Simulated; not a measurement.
# Band gap of PtSe2/PtSe2 (1T multilayer) from density functionals to GW

Wanted: a ladder of band gaps for PtSe2/PtSe2 (1T multilayer), from density functionals to G0W0.

Calculated with an electronic-structure code; density functionals, hybrids and G0W0, plane waves, PAW.

Report form: the programs' logs are mostly left out.

In doubt: masses and optical values from hybrid runs of this build are listed as unsure, which bears on the screening that GW takes from such a start.

### 1. The structure

The cell holds 6 atoms: 2 Pt and 4 Se. Its edges and angles: a = 3.708 Å, b = 3.708 Å, c = 37.900 Å, α = 90.0°, β = 90.0°, γ = 120.0°. Regions: layer 1 (PtSe2), 3 atoms (1 Pt and 2 Se); layer 2 (PtSe2), 3 atoms (1 Pt and 2 Se). Vacuum lies along c.

The structure was relaxed with LDA. The runs that relaxed it are not among those shown. Spin-orbit coupling is left out unless a step names it. The default PAW set here is soft_2. Its files were made with PBE. The Coulomb interaction is cut off across the vacuum.

### 2. LDA on the 6×6×1 mesh

Levels along a band path and on the mesh show where this functional puts the band edges.

This step: DFT, LDA, plane waves, PAW.

File input.yaml:

```yaml
crystal:
  lattice:
    - [3.707607627, 0.0, 0.0]
    - [-1.8538038135, 3.2108823923, 0.0]
    - [0.0, 0.0, 37.9]
  atoms:
    - { symbol: Pt, position: [0.0, 0.0, 0.4372229916] }
    - { symbol: Se, position: [0.3333333333, 0.6666666667, 0.4704686262] }
    - { symbol: Se, position: [0.6666666667, 0.3333333333, 0.4032455286] }
    - { symbol: Pt, position: [0.0, 0.0, 0.5627770084] }
    - { symbol: Se, position: [0.3333333333, 0.6666666667, 0.5967544714] }
    - { symbol: Se, position: [0.6666666667, 0.3333333333, 0.5295313738] }
  periodic: [true, true, false]
kpoints:
  mp_grid: { grid: [6, 6, 1] }
  band_path:
    path:
      - [0, 0, 0]
      - [0.5, 0, 0]
      - [0.3333333333333, 0.3333333333333, 0]
      - [0, 0, 0]
    npoints: 10
hamiltonian:
  xc: lda
scf:
  occupations: { method: fermi_dirac, width: 0.02 }
  n_extra_bands: 6
output:
  eigenvalues: true
  forces: true
  stress: true
  write_density: true
  write_potential: true
  elf: true
  volumetric_format: npy
```

Started as:

```bash
$ dft run input.yaml --threads 3 --pin off --max-ram 92160MiB --backend cuda --events-out ev --progress --plain --runs-dir out --devices 1 --max-vram 13GiB
```

It took 16 s on 1 × NVIDIA H100 80GB HBM3 (shared by 6 runs) with 3 threads of AMD EPYC 7R13 (Zen 3), shared host; peak memory 1 GiB; 19 s of CPU time.

Numbers from this step:

```yaml
filled_bands: 50
gap: 0.1466 eV
valence_top_at: k = (0.100, 0.000, 0.000)
conduction_bottom_at: k = (0.250, 0.000, 0.000)
least_direct_gap: 0.7458 eV
cell_height: 37.9 Å
thickness_between_outer_atoms: 7.334 Å
ionisation_potential_top_face: 4.945 eV
electron_affinity_top_face: 4.798 eV
```

Over mesh and path the gap is 0.147 eV, from k = (0.100, 0.000, 0.000) to k = (0.250, 0.000, 0.000). The least direct gap found is 0.746 eV, at k = (0.100, 0.100, 0.000). The program's warnings for this run: xc potential rough in thin density.

### 3. LDA+SOC on the 6×6×1 mesh

This run has two-component orbitals with spin-orbit coupling.

This step: DFT, LDA with spin-orbit coupling, plane waves, PAW.

input.yaml, the sections that differ from step 2:

```yaml
kpoints:
  mp_grid: { grid: [6, 6, 1] }
  band_path:
    path:
      - [0.0, 0.0, 0.0]
      - [0.5, 0.0, 0.0]
      - [0.3333333333, 0.3333333333, 0.0]
      - [0.1, 0.0, 0.0]
      - [0.25, 0.0, 0.0]
      - [0.1, 0.1, 0.0]
    npoints: 1
scf:
  occupations: { method: fermi_dirac, width: 0.02 }
  n_extra_bands: 12
magnetization:
  noncollinear: true
  spin_orbit: true
output:
  eigenvalues: true
  forces: true
  stress: true
# crystal, hamiltonian: as in step 2
```

Elapsed: 15 s, on 1 × NVIDIA H100 80GB HBM3 (shared by 6 runs) with 3 threads; peak memory 1.3 GiB; 15 s of CPU time.

Numbers from this step:

* gap: 0.1614 eV
* valence top at: k = (0.100, 0.000, 0.000)
* conduction bottom at: k = (0.250, 0.000, 0.000)
* least direct gap: 0.7346 eV
* cell height: 37.9 Å
* thickness between outer atoms: 7.334 Å
* ionisation potential (top face): 4.925 eV
* electron affinity (top face): 4.763 eV

Over mesh and listed points the gap is 0.161 eV, from k = (0.100, 0.000, 0.000) to k = (0.250, 0.000, 0.000). The least direct gap found is 0.735 eV, at k = (0.100, 0.100, 0.000). LDA+SOC against LDA: 0.161 − 0.147 = +0.014 eV, with the same mesh, set of files (read in its fully relativistic form for the spin-orbit run) and cutoff, and both edges at the same k points. The spin-orbit run sees mesh and listed points alone, so its gap is an upper bound: the coupling can move an edge off these points, and the change over the zone, its sign included where it is small, is not known.

### 4. HSE06 on the 6×6×1 mesh

HSE06 mixes in a quarter of exact exchange at short range.

This step: DFT, HSE06, plane waves, PAW.

Edit input.yaml of step 3 so:

```diff
@@ -25,12 +25,7 @@
 hamiltonian:
-  xc: lda
+  xc: hse06
 scf:
-  occupations: { method: fermi_dirac, width: 0.02 }
-  n_extra_bands: 12
-magnetization:
-  noncollinear: true
-  spin_orbit: true
+  occupations: { method: fixed }
+  n_extra_bands: 6
 output:
   eigenvalues: true
-  forces: true
-  stress: true
```

Elapsed: 63 s, on 1 × NVIDIA H100 80GB HBM3 (shared by 6 runs) with 3 threads; peak memory 2 GiB.

Numbers from this step:

```yaml
gap: 0.5971 eV
valence_top_at: k = (0.100, 0.000, 0.000)
conduction_bottom_at: k = (0.250, 0.000, 0.000)
least_direct_gap: 1.237 eV
ionisation_potential_top_face: 5.013 eV
electron_affinity_top_face: 4.416 eV
exact_exchange_fraction: 0.25
```

Over mesh and listed points the gap is 0.597 eV, from k = (0.100, 0.000, 0.000) to k = (0.250, 0.000, 0.000). The least direct gap found is 1.237 eV, at k = (0.100, 0.100, 0.000). On the 6×6×1 mesh alone the same run gives 1.019 eV, so that mesh misses an edge of HSE06: 1.019 − 0.597 = +0.422 eV. HSE06 against LDA: 0.597 − 0.147 = +0.450 eV. The runs also differ in occupations, so how much of this comes from the functional alone is not known.

### 5. G0W0@LDA, 6×6×1 mesh, 600 empty bands, screening to 70 eV

G0W0 replaces the xc potential by a self-energy built once from the orbitals of the start. Levels are corrected in the window of bands that the input names, at points of the mesh.

This step: G0W0 on LDA, plane waves, PAW.

Edit input.yaml of step 4 so:

```diff
@@ -15,17 +15,12 @@
   mp_grid: { grid: [6, 6, 1] }
-  band_path:
-    path:
-      - [0.0, 0.0, 0.0]
-      - [0.5, 0.0, 0.0]
-      - [0.3333333333, 0.3333333333, 0.0]
-      - [0.1, 0.0, 0.0]
-      - [0.25, 0.0, 0.0]
-      - [0.1, 0.1, 0.0]
-    npoints: 1
 hamiltonian:
-  xc: hse06
+  xc: lda
 scf:
   occupations: { method: fixed }
-  n_extra_bands: 6
-output:
-  eigenvalues: true
+  convergence: { dr2_threshold: 1.0e-10 }
+gw:
+  n_empty_bands: 600
+  ecut_chi: 70.0
+  qp_bands: [v2, c2]
+  qp_kpoints: band_edges
+  screening: { model: contour_deformation }
```

Wall time 78 s (1 × NVIDIA H100 80GB HBM3 (shared by 6 runs) with 3 threads); peak memory 2.4 GiB.

This step gave:

- bands summed: 650
- plane waves in the screening matrix: 645
- G0W0 gap over the corrected points: 1.151 eV
- k of the valence top: 0, 0, 0
- k of the conduction bottom: 0.3333, 0.3333, 0
- starting gap on the mesh: 0.6251 eV
- Z at the valence top: 0.7308
- Z at the conduction bottom: 0.7237
- least direct G0W0 gap over the corrected points: 1.701 eV

Over 6 of 7 irreducible mesh points the G0W0 gap is 1.151 eV, from k = Γ to k = (0.333, 0.333, 0.000). The LDA gap of this run on the mesh is 0.625 eV. The two states that bound the G0W0 gap lie that far apart at the start, so the correction of the gap is 1.151 − 0.625 = +0.526 eV.

### 6. G0W0@HSE06, 6×6×1 mesh, 278 empty bands, screening to 42 eV

This step: G0W0 on HSE06, plane waves, PAW.

Edit input.yaml of step 5 so:

```diff
@@ -16,9 +16,8 @@
 hamiltonian:
-  xc: lda
+  xc: hse06
 scf:
   occupations: { method: fixed }
-  convergence: { dr2_threshold: 1.0e-10 }
 gw:
-  n_empty_bands: 600
-  ecut_chi: 70.0
+  n_empty_bands: 278
+  ecut_chi: 42
   qp_bands: [v2, c2]
```

Run time: 1.9 min. Hardware: 1 × NVIDIA H100 80GB HBM3 (shared by 6 runs) with 3 threads; peak memory 2.6 GiB; 1.9 min of CPU time.

This step gave:

```yaml
bands_summed: 328
plane_waves_in_the_screening_matrix: 239
g0w0_gap_over_the_corrected_points: 1.422 eV
k_of_the_valence_top: 0, 0, 0
k_of_the_conduction_bottom: 0.3333, 0.3333, 0
starting_gap_on_the_mesh: 1.019 eV
z_at_the_valence_top: 0.7707
z_at_the_conduction_bottom: 0.7630
least_direct_g0w0_gap_over_the_corrected_points: 2.019 eV
```

Over 6 of 7 irreducible mesh points the G0W0 gap is 1.422 eV, from k = Γ to k = (0.333, 0.333, 0.000). The HSE06 gap of this run on the mesh is 1.019 eV. The two states that bound the G0W0 gap lie that far apart at the start, so the correction of the gap is 1.422 − 1.019 = +0.403 eV. G0W0@HSE06 against G0W0@LDA with 650 bands: 1.422 − 1.151 = +0.271 eV. The runs also differ in empty bands (600 and 278) and screening cutoff (eV) (70.0 and 42), so how much of this comes from the start alone is not known.

### 7. Gap and time by level

Each gap is the least one over the points named; times are wall times on shared hosts, not benchmarks. A G0W0 time includes the run's own self-consistent start. Runs with listed points see these and the mesh alone, so an edge that moves elsewhere is missed. Rows marked * are further runs, not shown as steps, whose inputs differ from the G0W0 step on the same start in the columns given; solver thresholds can differ too.

```tsv
level	mesh	files, cutoff	bands summed, screening	points	gap (eV)	valence top	conduction bottom	least direct gap (eV)	time
LDA	6×6×1	soft_2 PAW, 420 eV	-	mesh and path	0.147	(0.100, 0.000, 0.000)	(0.250, 0.000, 0.000)	0.746	16 s
LDA+SOC	6×6×1	soft_2 PAW, 420 eV	-	mesh and listed points	0.161	(0.100, 0.000, 0.000)	(0.250, 0.000, 0.000)	0.735	15 s
HSE06	6×6×1	soft_2 PAW, 420 eV	-	mesh and listed points	0.597	(0.100, 0.000, 0.000)	(0.250, 0.000, 0.000)	1.237	63 s
G0W0@LDA*	6×6×1	soft_2 PAW, 420 eV	289, 38 eV	6 of 7 irreducible mesh points	1.102	Γ	(0.333, 0.333, 0.000)	1.666	21 s
G0W0@LDA	6×6×1	soft_2 PAW, 420 eV	650, 70 eV	6 of 7 irreducible mesh points	1.151	Γ	(0.333, 0.333, 0.000)	1.701	78 s
G0W0@HSE06	6×6×1	soft_2 PAW, 420 eV	328, 42 eV	6 of 7 irreducible mesh points	1.422	Γ	(0.333, 0.333, 0.000)	2.019	1.9 min
```

### 8. Outcome

```
LDA, over mesh and path                                          : 0.147 eV
LDA+SOC, over mesh and listed points                             : 0.161 eV
HSE06, over mesh and listed points                               : 0.597 eV
G0W0@LDA (650 bands, 6×6×1), over 6 of 7 irreducible mesh points : 1.151 eV
G0W0@HSE06, over 6 of 7 irreducible mesh points                  : 1.422 eV
known limits                                                     : finite bands, screening cutoff and k mesh; no spin-orbit coupling in G0W0; no spin polarisation; screening cutoff under 40 eV in some runs
```

**Reading.** The rows run from 0.147 eV (LDA) to 1.422 eV (G0W0@HSE06). They differ in bands and screening cutoff of G0W0 and the points over which the gap was sought as well as in level, so only pairs that share these are like for like. LDA+SOC against LDA: 0.161 − 0.147 = +0.014 eV, with the same mesh, set of files (read in its fully relativistic form for the spin-orbit run) and cutoff, and both edges at the same k points. The spin-orbit run sees mesh and listed points alone, so its gap is an upper bound: the coupling can move an edge off these points, and the change over the zone, its sign included where it is small, is not known. G0W0@LDA (650 bands, 6×6×1) moves the gap of its own start on the mesh by 1.151 − 0.625 = +0.526 eV, between the same two levels. Over mesh and path, LDA puts the valence top at k = (0.100, 0.000, 0.000) and conduction bottom at k = (0.250, 0.000, 0.000), where no G0W0 correction was computed. The G0W0 gap over the whole zone is therefore not known from this run; at its settings it can only be equal to or under the 1.151 eV found, and no correction is carried over from another point. For the start itself the gap is 0.147 eV over mesh and path and 0.625 eV on the mesh of the G0W0 run, in runs that differ in occupations. G0W0@HSE06 moves the gap of its own start on the mesh by 1.422 − 1.019 = +0.403 eV, between the same two levels. Over mesh and listed points, HSE06 puts the valence top at k = (0.100, 0.000, 0.000) and conduction bottom at k = (0.250, 0.000, 0.000), where no G0W0 correction was computed. The G0W0 gap over the whole zone is therefore not known from this run; at its settings it can only be equal to or under the 1.422 eV found, and no correction is carried over from another point. For the start itself the gap is 0.597 eV over mesh and listed points and 1.019 eV on the mesh of the G0W0 run. What spin-orbit coupling does to the G0W0 levels was not computed, so no sum with the G0W0 gap is formed. For G0W0@LDA: from 289 bands and 38 eV to 650 bands and 70 eV the gap moves by 1.151 − 1.102 = +0.049 eV; bands and screening cutoff rise together, so their parts are not told apart. Two runs can't test a law of convergence, so the limit is not known. The other G0W0 rows are shown at one basis each (328 bands), so their distance from the limit is not known here. The G0W0 runs are scalar-relativistic. The runs have no spin polarisation, and the cell holds Pt; whether a magnetic state lies lower is not shown here. Where d states form a band edge, one-shot GW is known to depend on its start; the orbital character of the edges was not analysed here. No pair of G0W0 runs that differ in the mesh alone is shown (6×6×1 is a supercell whose nearest images lie 22 Å apart), so the error from the mesh is not known here. G0W0 is shown with one set of atomic data (soft_2 PAW), so the error from the files is not known here. A screening cutoff under 40 eV is crude: G0W0@LDA with 289 bands at 38 eV.

[Paths, hosts, dates, memory and timing lines, banners, echoed tables and standing remarks are left out of the program output.]

[Logs are printed without paths, hosts, clocks, repeated set-up lines and the standing remarks that a program may print on its own settings, such as how far it seeks lower states.]

[Runs of the session that timed out or met a known fault of the program may be left out.]

[Cells called generated may have been cut or substituted from an entry of the Crystallography Open Database or the Materials Project.]

[Hosts, paths, dates, database ids (printed as entryN), source tags and the programs' standing remarks are cut or masked in the printed files.]
